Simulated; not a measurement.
# 1T-CaF2 on Pb(111): work function and capacitance, part 3 of 4

How does 1T-CaF2 on Pb(111) act as a gate dielectric or work-function layer?

Plane-wave DFT, PBEsol, built-in PAW.

So far, work function, upper face (eV): step 2 (the bare metal) 4.00; step 3 (7 atoms, units 1) 3.77.

### 7. Film on the metal, relaxed, 10 atoms, units 2

This step: plane-wave DFT, PBEsol, built-in PAW.

System of this step: 2 units of 1T-CaF2 on Pb(111). The cell holds 10 atoms: 4 Pb, 4 F and 2 Ca. Cell: a = 3.580 Å, b = 3.580 Å, c = 35.896 Å, α = 90.0°, β = 90.0°, γ = 120.0°. Regions: metal, 4 atoms (4 Pb); film, 6 atoms (4 F and 2 Ca). Vacuum lies along c.

The next thickness, treated alike, to see whether the work function has settled and what the added layers screen.

input.yaml reads:

```yaml
crystal:
  lattice:
    - [3.58, 0.0, 0.0]
    - [-1.79, 3.1003709455, 0.0]
    - [0.0, 0.0, 35.8962680318]
  atoms:
    - { symbol: Pb, position: [0.0, 0.0, 0.2507224426] }
    - { symbol: Pb, position: [0.66666667, 0.33333333, 0.3289142067] }
    - { symbol: Pb, position: [0.33333333, 0.66666667, 0.4071059709] }
    - { symbol: Pb, position: [0.0, 0.0, 0.4852977351] }
    - { symbol: F, position: [0.0, 0.0, 0.5716576875] }
    - { symbol: Ca, position: [0.33333333, 0.66666667, 0.5972584718] }
    - { symbol: F, position: [0.66666666, 0.33333334, 0.6228592561] }
    - { symbol: F, position: [0.0, 0.0, 0.6980759888] }
    - { symbol: Ca, position: [0.33333333, 0.66666667, 0.7236767731] }
    - { symbol: F, position: [0.66666666, 0.33333334, 0.7492775574] }
kpoints:
  mp_grid: { grid: [12, 12, 1] }
hamiltonian:
  xc: pbesol
scf:
  occupations: { method: fermi_dirac, width: 0.1 }
  convergence: { dr2_threshold: 1.0e-09 }
efield:
  axis: 3
  dipole_correction: true
  ramp_position: 0.97
  ramp_width: 0.06
relax:
  f_tol: 0.01
  max_steps: 90
  constraints: [{ sites: [0, 1] }]
output:
  dos: { projected: true, e_range: [-8, 6] }
  bader: true
  write_potential: true
  write_density: true
  volumetric_format: npy
  elf: true
```

Started as:

```sh
dft run input.yaml --threads 4 --pin off --max-ram 12288MiB --backend cpu --events-out ev --progress --plain --runs-dir out
```

Numbers of over 12 decimals in the logs are rounded to 6 here.

Output:

```text
[...]
Crystal: 10 atoms, lattice volume = 398.424 Å³
Basis set: ecut = 420 eV, 7649 PW (Γ), exchange–correlation on 48×48×480 points (8 copies of the dense FFT grid, shifted against one another)
Bands: 63, of which v1, the nominal top of the filled ones, is band 52 counted from 1 (51 counted from 0)
Symmetry: 6 space group operations
[...]
k-points: 19 of 144 (time reversal used)
[...]
SCF iter   1: F=—  HF=-53820.128660 eV  |F-HF|=—  |Δ(HF+E_count)|=         —  Δρ=6.21e-3  dr2=1.40e-1  ethr=1.77e-3  p=-0.051 e·Å  D=-2.30e-2 V/Å  ΔV_dip=0.83 eV  dr2_dipole=2.49e-3  V_vac-E_F(+/−)=4.75/3.93 eV  ⟨swp⟩=14.5  Hψ=7104  notcnv=0  defer=12
[...]
SCF iter  12: F=-53820.087421 eV  HF=-53820.087421 eV  |F-HF|=4.66e-10  |Δ(HF+E_count)|=  5.46e-10  Δρ=2.06e-7  dr2=1.31e-10  ethr=1.00e-12  p=0.030 e·Å  D=1.34e-2 V/Å  ΔV_dip=-0.48 eV  dr2_dipole=3.44e-13  V_vac-E_F(+/−)=3.48/3.96 eV  ⟨swp⟩=12.2  Hψ=8287  notcnv=0
SCF 1 converged in 12 iterations: F = -53820.087421 eV  dr2 = 1.31e-10
[...]
relax step   1: F+E_penalty+E_count = -53820.08742065 eV  Δ(F+E_penalty+E_count) = +0.000e0 eV  max|allowed force component| = 2.396e-1 eV/Å  Δτ_max = 0.0000 Å  (12 SCF iters, accepted)
[...]
SCF iter  11: F=-53820.106890 eV  HF=-53820.106890 eV  |F-HF|=4.29e-10  |Δ(HF+E_count)|=   1.23e-9  Δρ=2.84e-7  dr2=2.38e-10  ethr=1.00e-12  p=0.018 e·Å  D=8.36e-3 V/Å  ΔV_dip=-0.30 eV  dr2_dipole=8.95e-12  V_vac-E_F(+/−)=3.68/3.98 eV  ⟨swp⟩=13.1  Hψ=7764  notcnv=0
SCF 2 converged in 11 iterations: F = -53820.106890 eV  dr2 = 2.38e-10
relax step   2: F+E_penalty+E_count = -53820.10688987 eV  Δ(F+E_penalty+E_count) = -1.947e-2 eV  max|allowed force component| = 3.781e-2 eV/Å  Δτ_max = 0.1376 Å  (11 SCF iters, accepted)
SCF iter   1: F=—  HF=-53820.112206 eV  |F-HF|=—  |Δ(HF+E_count)|=         —  Δρ=1.88e-3  dr2=1.61e-2  ethr=1.08e-4  p=0.018 e·Å  D=8.36e-3 V/Å  ΔV_dip=-0.30 eV  dr2_dipole=2.51e-4  V_vac-E_F(+/−)=3.68/3.98 eV  ⟨swp⟩=4.3  Hψ=3423  notcnv=0  defer=36
[...]
SCF iter  10: F=-53820.108275 eV  HF=-53820.108275 eV  |F-HF|=0.00e0  |Δ(HF+E_count)|=   1.88e-9  Δρ=2.71e-7  dr2=5.33e-10  ethr=1.00e-12  p=0.016 e·Å  D=7.36e-3 V/Å  ΔV_dip=-0.26 eV  dr2_dipole=6.65e-11  V_vac-E_F(+/−)=3.71/3.98 eV  ⟨swp⟩=11.8  Hψ=8307  notcnv=0
SCF 3 converged in 10 iterations: F = -53820.108275 eV  dr2 = 5.33e-10
relax step   3: F+E_penalty+E_count = -53820.10827451 eV  Δ(F+E_penalty+E_count) = -1.385e-3 eV  max|allowed force component| = 5.619e-3 eV/Å  Δτ_max = 0.0522 Å  (10 SCF iters, accepted)
[...]
relax step   4: F+E_penalty+E_count = -53820.10937682 eV  Δ(F+E_penalty+E_count) = -1.102e-3 eV  max|allowed force component| = 1.917e-2 eV/Å  Δτ_max = 0.0865 Å  (11 SCF iters, accepted)
[...]
relax step   5: F+E_penalty+E_count = -53820.11049268 eV  Δ(F+E_penalty+E_count) = -1.116e-3 eV  max|allowed force component| = 1.610e-2 eV/Å  Δτ_max = 0.1580 Å  (11 SCF iters, accepted)
[...]
relax step   6: F+E_penalty+E_count = -53820.11084594 eV  Δ(F+E_penalty+E_count) = -3.533e-4 eV  max|allowed force component| = 7.472e-3 eV/Å  Δτ_max = 0.1023 Å  (10 SCF iters, accepted)
[...]
relax step   7: F+E_penalty+E_count = -53820.11102216 eV  Δ(F+E_penalty+E_count) = -1.762e-4 eV  max|allowed force component| = 3.097e-3 eV/Å  Δτ_max = 0.0803 Å  (9 SCF iters, accepted)
SCF iter   1: F=—  HF=-53820.113560 eV  |F-HF|=—  |Δ(HF+E_count)|=         —  Δρ=1.63e-3  dr2=1.22e-2  ethr=1.16e-4  p=0.012 e·Å  D=5.57e-3 V/Å  ΔV_dip=-0.20 eV  dr2_dipole=1.21e-4  V_vac-E_F(+/−)=3.78/3.97 eV  ⟨swp⟩=4.1  Hψ=3363  notcnv=0  defer=34
[...]
SCF iter   9: F=-53820.111095 eV  HF=-53820.111095 eV  |F-HF|=4.80e-10  |Δ(HF+E_count)|=   4.41e-9  Δρ=5.16e-7  dr2=8.94e-10  ethr=1.00e-12  p=0.013 e·Å  D=5.74e-3 V/Å  ΔV_dip=-0.21 eV  dr2_dipole=5.98e-13  V_vac-E_F(+/−)=3.77/3.97 eV  ⟨swp⟩=13.3  Hψ=7814  notcnv=0
SCF 8 converged in 9 iterations: F = -53820.111095 eV  dr2 = 8.94e-10
relax step   8: F+E_penalty+E_count = -53820.11109537 eV  Δ(F+E_penalty+E_count) = -7.322e-5 eV  max|allowed force component| = 8.752e-4 eV/Å  Δτ_max = 0.0498 Å  (9 SCF iters, accepted)
[...]
SCF converged after 9 iterations
Free energy (F): -53820.111095 eV
[...]
Internal energy: -53820.039602 eV  (E = F + TS)
E sigma→0 (E₀):  -53820.075349 eV
Entropy (-TS):   -0.071493 eV (-7.149 meV/atom)
Fermi energy:    3.006925 eV
Dipole field:    D = 0.005735 V/Å  (p = 0.012627 e·Å, saw-weighted, corrected)
Work function:   Φ+ = 3.7687 eV   Φ− = 3.9745 eV
[...]
--- Forces (eV/Å), atoms counted from 1 ---
  atom   1  Pb     0.00000000     0.00000000     0.20554247
  atom   2  Pb    -0.00000000    -0.00000000    -0.20292437
  atom   3  Pb     0.00000000     0.00000000    -0.00087516
  atom   4  Pb     0.00000000    -0.00000000    -0.00082018
  atom   5  F      0.00000000    -0.00000000    -0.00002334
  atom   6  Ca     0.00000000    -0.00000000    -0.00072383
  atom   7  F      0.00000000     0.00000000    -0.00049700
  atom   8  F      0.00000000    -0.00000000    -0.00004844
  atom   9  Ca     0.00000000    -0.00000000     0.00015941
  atom  10  F      0.00000000     0.00000000     0.00022247
  max |Σ_I F_I| component: 1.20e-5 eV/Å
--- Band table (eV; the first three rows and the last of 19) ---
  k-point 0: bands = [... 48 lower, -0.1066, 1.9073, 4.3711, 5.0763, 5.8725, 6.4989, 6.8794, 7.4444, ... 7 higher]
  k-point 1: bands = [... 48 lower, 0.0159, 2.0016, 4.4260, 5.2042, 5.9680, 6.5251, 6.9354, 7.0143, ... 7 higher]
  k-point 2: bands = [... 48 lower, 0.3730, 2.2467, 4.2624, 5.1435, 5.4487, 5.6150, 6.2329, 6.4437, ... 7 higher]
  k-point 18: bands = [... 48 lower, 0.6701, 0.7203, 0.8665, 1.6610, 1.6664, 2.2202, 2.9033, 2.9418, ... 7 higher]
--- Relaxed structure (8 steps of the walk, 8 accepted, 0 SCFs on fresh bases) ---
  F+E_penalty+E_count = -53820.11109537 eV   max|allowed force component| = 8.752e-4 eV/Å
  atoms:
[...]
- { symbol: Pb, position: [0.666667, 0.333333, 0.3289142067] }
    - { symbol: Pb, position: [0.333333, 0.666667, 0.406985] }
[...]
- { symbol: F, position: [-3.072864134020826e-17, -1.8503717214949378e-17, 0.575131] }
    - { symbol: Ca, position: [0.333333, 0.666667, 0.600987] }
    - { symbol: F, position: [0.666667, 0.333333, 0.627008] }
    - { symbol: F, position: [-2.1307430468243017e-17, -1.8503717214949375e-17, 0.714244] }
    - { symbol: Ca, position: [0.333333, 0.666667, 0.740257] }
    - { symbol: F, position: [0.666667, 0.333333, 0.766230] }
--- Bader charges: 10 sites ---
  site symbol  charge [e]  shift [e]
     0     Pb      0.0016     0.0000
     1     Pb      0.0046     0.0000
     2     Pb     -0.0116     0.0000
     3     Pb      0.0265     0.0000
     4      F     -0.8390     0.0004
     5     Ca      1.6379     0.0008
     6      F     -0.8201     0.0004
     7      F     -0.8199     0.0004
     8     Ca      1.6398     0.0008
     9      F     -0.8199     0.0004
  estimated error of the sums over rays = 1.9e-4 e
```

It took 2.1 min on 4 threads of Arm Neoverse V1, shared host; peak memory 1.2 GiB.

The steps of the relaxation:

| step | energy less that of the first step (eV) | largest force component (eV/Å) |
| --- | --- | --- |
| 1 | 0.0000 | 0.2396 |
| 2 | -0.0195 | 0.0378 |
| 3 | -0.0209 | 0.0056 |
| 4 | -0.0220 | 0.0192 |
| 5 | -0.0231 | 0.0161 |
| 6 | -0.0234 | 0.0075 |
| 7 | -0.0236 | 0.0031 |
| 8 | -0.0237 | 0.0009 |

Forces are held to the 6 operations that the run works with; a distortion that breaks them can't arise in this run.

The atoms that moved most (Å):

| atom | dx | dy | dz | length |
| --- | --- | --- | --- | --- |
| F10 | 0.000 | 0.000 | 0.609 | 0.609 |
| Ca9 | 0.000 | 0.000 | 0.595 | 0.595 |
| F8 | 0.000 | 0.000 | 0.580 | 0.580 |
| F7 | 0.000 | 0.000 | 0.149 | 0.149 |
| Ca6 | 0.000 | 0.000 | 0.134 | 0.134 |
| Pb4 | 0.000 | 0.000 | -0.128 | 0.128 |
| F5 | 0.000 | 0.000 | 0.125 | 0.125 |

Numbers from this step:

| Quantity | Value |
| --- | --- |
| energy at zero smearing | -53820.0753 eV |
| work function, upper face | 3.769 eV |
| work function, lower face | 3.974 eV |
| dipole along the normal | 0.01263 e·Å |
| step between the vacuum levels | -0.2058 eV |

The density of states has structure finer than the step of the table below, so its rows give means over 0.5 eV, whole bins alone (the curve runs from -8 to 2 eV). Peaks (eV: height): -6.42: 24.7, -6.18: 25.3, -6.07: 26.3, -5.44: 29.5, -5.37: 29.8, -5.09: 29.3, -5.02: 36.4.

The density of states by energy, zero at the Fermi level; means over each step:

| energy (eV) | density of states (states/eV a cell) |
| --- | --- |
| -7.5 | 2.83 |
| -7.0 | 3.35 |
| -6.5 | 9.78 |
| -6.0 | 14.0 |
| -5.5 | 15.1 |
| -5.0 | 9.83 |
| -4.5 | 0 |
| -4.0 | 0 |
| -3.5 | 0.538 |
| -3.0 | 1.07 |
| -2.5 | 2.49 |
| -2.0 | 3.40 |
| -1.5 | 2.32 |
| -1.0 | 2.40 |
| -0.5 | 2.04 |
| 0.0 | 2.34 |
| 0.5 | 2.05 |
| 1.0 | 2.81 |
| 1.5 | 3.14 |

Projected DOS per atom over height of the atomic layer and energy from the Fermi level. Layers: Pb Pb Pb Pb F Ca F F Ca F from below.

Values in states/eV, 22 rows by 10 columns, each cell a mean:
```
0.85 0.74 0.72 0.76 0.01 0.03 0.00 0.00 0.02 0.00
0.85 0.72 0.73 0.78 0.01 0.05 0.00 0.00 0.00 0.00
0.72 0.50 0.48 0.66 0.01 0.01 0.00 0.00 0.00 0.00
0.62 0.40 0.40 0.58 0.00 0.00 0.00 0.00 0.00 0.00
0.70 0.46 0.45 0.65 0.01 0.00 0.00 0.00 0.00 0.00
0.58 0.42 0.43 0.56 0.01 0.00 0.00 0.00 0.00 0.00
0.71 0.53 0.53 0.70 0.01 0.01 0.00 0.00 0.00 0.00
0.60 0.49 0.48 0.56 0.00 0.00 0.00 0.00 0.00 0.00
0.77 0.84 0.80 0.72 0.01 0.00 0.00 0.00 0.00 0.00
0.68 0.93 0.92 0.68 0.01 0.00 0.00 0.00 0.00 0.00
0.35 0.43 0.46 0.38 0.01 0.00 0.00 0.00 0.00 0.00
0.10 0.24 0.25 0.14 0.00 0.00 0.00 0.00 0.00 0.00
0.04 0.10 0.10 0.05 0.00 0.00 0.00 0.00 0.00 0.00
0.00 0.00 0.00 0.00 0.00 0.00 0.00 0.00 0.00 0.00
0.00 0.00 0.00 0.00 0.00 0.00 0.00 0.00 0.00 0.00
0.00 0.00 0.01 0.03 2.04 0.02 2.71 2.82 0.02 2.76
0.00 0.00 0.01 0.05 3.72 0.09 4.35 3.68 0.09 3.73
0.00 0.00 0.01 0.02 2.97 0.09 2.29 3.06 0.10 3.14
0.01 0.01 0.03 0.05 3.54 0.19 3.12 2.99 0.18 2.95
0.63 0.79 0.82 0.63 0.32 0.03 0.26 0.17 0.02 0.16
0.89 0.59 0.57 0.80 0.03 0.00 0.00 0.00 0.00 0.00
0.75 0.69 0.61 0.71 0.01 0.00 0.00 0.00 0.00 0.00
```
Columns: height of the atomic layer (Å) from 9 to 27.5 (not evenly spaced); rows upwards: energy from the Fermi level (eV) from -7.95 to 1.95.

Valence density in the ca plane at fractional y = 1.000, with atoms of Pb and F within 0.2 Å of it. It is the smooth field of the valence electrons, not physical close to the nuclei.

Ten steps, logarithmic in the rise over the least value, from '0' (0 e/Å³) to '9' (12 e/Å³), each cell a mean:
```
00001111236887521014797410000000258973100000
00111111124665310012454210000000124542100000
11122211112332210000121111100000011211111000
11223321111111100000001222210000000012222100
11233321111111000000001222211000000012222100
11123221111222100000011111110000000111111100
11112111123444210001232110000000013321100000
00011111135776421013676310000000146753100000
00001111246898521025898520000000269974100000
```
Columns run along c (16.0 Å, from fractional 0.37 to 0.81 of the cell), rows up along a (3.6 Å). Atoms in or near the plane, at fractional coordinates: Pb at (0.48, 0.00), F at (0.58, 0.00), F at (0.71, 0.00).

Electrostatic potential energy in the ca plane at fractional y = 1.000, with atoms of Pb and F within 0.2 Å of it. With pseudopotentials it is smooth inside the atoms' cores, unlike the true potential.

Ten even steps from '0' (-38 eV) to '9' (7 eV), each cell a mean:
```
99999999999999720210589994005999999999930069
99999999999999861003799999778999999999986799
98888999888899987678999999998889999999999888
87678999876789999999999999987788999999999877
87668998865789999999999999987778999999998877
88778999877889998889999999988888999999999888
98889999988899874236899999998889999999999988
99999999999999830001699997227999999999962389
99999999999999710320489993003999999999810059
```
Columns run along c (16.0 Å, from fractional 0.31 to 0.75 of the cell; values clipped at the 3rd and 97th percentile), rows up along a (3.6 Å). Atoms in or near the plane, at fractional coordinates: Pb at (0.48, 0.00), F at (0.58, 0.00), F at (0.71, 0.00).

ELF in the ca plane at fractional y = 1.000, with atoms of Pb and F within 0.2 Å of it. It is the smooth field of the valence electrons, not physical close to the nuclei.

Values, 5 rows by 16 columns, each cell a mean:
```
0.12 0.21 0.26 0.33 0.19 0.40 0.17 0.74 0.55 0.03 0.01 0.23 0.74 0.55 0.04 0.01
0.22 0.34 0.30 0.27 0.36 0.32 0.06 0.26 0.10 0.11 0.13 0.05 0.27 0.10 0.11 0.16
0.26 0.38 0.32 0.21 0.25 0.21 0.03 0.02 0.12 0.18 0.24 0.01 0.02 0.11 0.17 0.27
0.19 0.31 0.28 0.30 0.37 0.36 0.08 0.44 0.18 0.07 0.08 0.09 0.46 0.19 0.07 0.10
0.10 0.18 0.26 0.32 0.09 0.39 0.20 0.72 0.63 0.04 0.00 0.27 0.72 0.63 0.04 0.01
```
Columns run along c (16.0 Å, from fractional 0.37 to 0.81 of the cell), rows up along a (3.6 Å). Atoms in or near the plane, at fractional coordinates: Pb at (0.48, 0.00), F at (0.58, 0.00), F at (0.71, 0.00).

The relaxation took 8 steps and lowered the energy by 0.024 eV; the largest force on the free atoms ends at 8.8e-4 eV/Å.

The work function is now 3.77 eV, -0.23 eV from the bare metal.

### 8. Atoms held, 10 atoms, units 2, field 0.1 V/Å

input.yaml reads:

```yaml
crystal:
  lattice:
    - [3.58, 0.0, 0.0]
    - [-1.79, 3.1003709455, 0.0]
    - [0.0, 0.0, 35.8962680318]
  atoms:
    - { symbol: Pb, position: [0.0, 0.0, 0.2507224426] }
    - { symbol: Pb, position: [0.6666666667, 0.3333333333, 0.3289142067] }
    - { symbol: Pb, position: [0.3333333333, 0.6666666667, 0.4069848922] }
    - { symbol: Pb, position: [0.0, 0.0, 0.4817210159] }
    - { symbol: F, position: [0.0, 0.0, 0.5751314971] }
    - { symbol: Ca, position: [0.3333333333, 0.6666666667, 0.6009865552] }
    - { symbol: F, position: [0.6666666667, 0.3333333333, 0.6270082638] }
    - { symbol: F, position: [0.0, 0.0, 0.7142444703] }
    - { symbol: Ca, position: [0.3333333333, 0.6666666667, 0.7402571736] }
    - { symbol: F, position: [0.6666666667, 0.3333333333, 0.7662302549] }
kpoints:
  mp_grid: { grid: [12, 12, 1] }
hamiltonian:
  xc: pbesol
scf:
  occupations: { method: fermi_dirac, width: 0.1 }
  convergence: { dr2_threshold: 1.0e-10 }
efield:
  axis: 3
  dipole_correction: true
  ramp_position: 0.97
  ramp_width: 0.06
  amplitude: 0.1
output:
  write_potential: true
  write_density: true
  volumetric_format: npy
```

Output:

```text
[...]
Crystal: 10 atoms, lattice volume = 398.424 Å³
Basis set: ecut = 420 eV, 7649 PW (Γ)
Bands: 63, of which v1, the nominal top of the filled ones, is band 52 counted from 1 (51 counted from 0)
Symmetry: 6 space group operations
[...]
k-points: 19 of 144 (time reversal used)
[...]
k-point 0: bands = [... 48 lower, -0.2930, 1.7193, 4.1946, 5.2218, 5.9666, 6.3480, 6.8193, 7.4534, ... 7 higher]
  k-point 1: bands = [... 48 lower, -0.1707, 1.8136, 4.2457, 5.3487, 6.0517, 6.4203, 6.7853, 6.8494, ... 7 higher]
  k-point 2: bands = [... 48 lower, 0.1860, 2.0587, 4.0752, 4.9608, 5.2955, 5.7177, 6.1781, 6.4771, ... 7 higher]
  k-point 18: bands = [... 48 lower, 0.4831, 0.5324, 0.6791, 1.4739, 1.4782, 2.0328, 2.7150, 2.7553, ... 7 higher]
[key lines of the parts left out:]
SCF converged after 14 iterations
Free energy (F): -53820.117531 eV
Fermi energy:    2.819259 eV
Dipole field:    D = 0.050193 V/Å  (p = 0.110516 e·Å, saw-weighted, corrected)
```

It took 24 s on 4 threads; peak memory 1.1 GiB; 96 s of CPU time.

The dipole is 0.111 e·Å.

### 9. Single point, 10 atoms, units 2, field -0.1 V/Å

Changes to input.yaml since step 8:

```diff
@@ -28,3 +28,3 @@
   ramp_width: 0.06
-  amplitude: 0.1
+  amplitude: -0.1
 output:
```

Output:

```text
[...]
Crystal: 10 atoms, lattice volume = 398.424 Å³
Basis set: ecut = 420 eV, 7649 PW (Γ)
Bands: 63, of which v1, the nominal top of the filled ones, is band 52 counted from 1 (51 counted from 0)
Symmetry: 6 space group operations
[...]
k-points: 19 of 144 (time reversal used)
[...]
k-point 0: bands = [... 48 lower, 0.0783, 2.0934, 4.5239, 4.8829, 5.6611, 6.4167, 6.6963, 7.2392, ... 7 higher]
  k-point 1: bands = [... 48 lower, 0.2009, 2.1879, 4.5907, 5.0030, 5.7503, 6.5117, 6.7245, 7.1421, ... 7 higher]
  k-point 2: bands = [... 48 lower, 0.5584, 2.4330, 4.4465, 5.2821, 5.3859, 5.6832, 6.0330, 6.5675, ... 7 higher]
  k-point 18: bands = [... 48 lower, 0.8556, 0.9065, 1.0524, 1.8465, 1.8530, 2.4060, 3.0901, 3.1266, ... 7 higher]
[key lines of the parts left out:]
SCF converged after 14 iterations
Free energy (F): -53820.115001 eV
Fermi energy:    3.192970 eV
Dipole field:    D = -0.038684 V/Å  (p = -0.085177 e·Å, saw-weighted, corrected)
```

Run time: 25 s. Hardware: 4 threads; peak memory 1.1 GiB.

The dipole is -0.0852 e·Å.

### 10. Response with the atoms held, 10 atoms, units 2

This step: plane-wave DFT, PBEsol, built-in PAW; a film on a metal in a field, atoms held.

This step gave:

```yaml
equivalent_conductor_thickness_p_eps_0ae: 15.95 Å
distance_between_the_outer_atoms: 18.50 Å
vacuum_equivalent_thickness: 4.323 Å
film_thickness: 10.21 Å
```

Local field over the applied field, running mean. From the potentials at -0.1 and 0.1 V/Å; running mean over 2.807 and then 4.538 Å. The local field over applied field by z:

z (Å), local field over applied field and a bar:
```
        5      0.899 ############################
        6      0.754 #######################
        7      0.555 #################
        8      0.343 ###########
        9      0.162 #####
       10      0.048 #
       11      0.004 
       12      0.000 
       13      0.001 
       14      0.002 
       15      0.002 
       16      0.030 #
       17      0.104 ###
       18      0.209 ######
       19      0.310 ##########
       20      0.394 ############
       21      0.470 ###############
       22      0.535 #################
       23      0.578 ##################
       24      0.596 ##################
       25      0.588 ##################
       26      0.574 ##################
       27      0.593 ##################
       28      0.671 #####################
       29      0.791 ########################
       30      0.903 ############################
       31      0.971 ##############################
```

The induced electron density oscillates, so the rows of the table below give means over windows of 1 Å about each position, cut where the curve ends. Its maxima inside the range that stand out by 2 % of the span (Å: e/Å³ per V/Å): 7.6: 0.00345, 10.0: 6.5e-4, 12.3: -1.5e-5, 13.6: 2.0e-4, 15.4: 2.4e-4, 17.2: 2.9e-4, 20.0: 0.00163, 20.8: 0.00170, 21.7: 6.0e-5, 22.7: -8.8e-4, 25.0: 0.00261, 25.7: 0.00170, 26.8: 1.0e-4, 27.7: -7.3e-4. Its minima: 9.1: -3.3e-4, 10.9: -3.1e-4, 12.7: -2.0e-4, 14.2: 1.2e-5, 16.3: -5.4e-4, 18.5: -0.00311, 20.5: 2.5e-4, 21.4: -1.4e-4, 22.3: -0.00175, 23.2: -0.00261, 25.4: 8.0e-4, 26.5: -7.6e-5, 27.4: -0.00182, 28.1: -0.00273.

Electrons, planar mean, per unit field. Table of induced electron density by z; means over each step:

| z (Å) | induced electron density (e/Å³ per V/Å) |
| --- | --- |
| 5 | 1.3e-4 |
| 6 | 6.7e-4 |
| 7 | 0.00239 |
| 8 | 0.00231 |
| 9 | -1.4e-4 |
| 10 | 3.6e-4 |
| 11 | -2.1e-4 |
| 12 | -6.1e-5 |
| 13 | -6.6e-5 |
| 14 | 8.7e-5 |
| 15 | 1.6e-4 |
| 16 | -2.1e-4 |
| 17 | 1.1e-4 |
| 18 | -0.00148 |
| 19 | -0.00204 |
| 20 | 8.7e-4 |
| 21 | 7.1e-4 |
| 22 | -6.8e-4 |
| 23 | -0.00185 |
| 24 | -2.3e-4 |
| 25 | 0.00190 |
| 26 | 8.2e-4 |
| 27 | -6.7e-4 |
| 28 | -0.00192 |
| 29 | -9.1e-4 |
| 30 | -9.2e-5 |
| 31 | -6.4e-6 |

From the metal's top layer to the film's top atom it is 10.2 Å, gap included. Seen from far outside, the potential is that of a bare conductor whose surface lies 4.32 Å under the top atom: the vacuum-equivalent thickness, 4.32 Å.

(Continued in part 4 of 4.)

[Logs are printed without paths, hosts, clocks, repeated set-up lines and the standing remarks that a program may print on its own settings, such as how far it seeks lower states.]

[Hosts, paths, dates, database ids (printed as entryN), source tags and the programs' standing remarks are cut or masked in the printed files.]

[Maps of the electrostatic potential energy from the program leave out the sawtooth potential of an applied field or a dipole correction, so their vacuum need not be flat; planar profiles and work functions include it.]
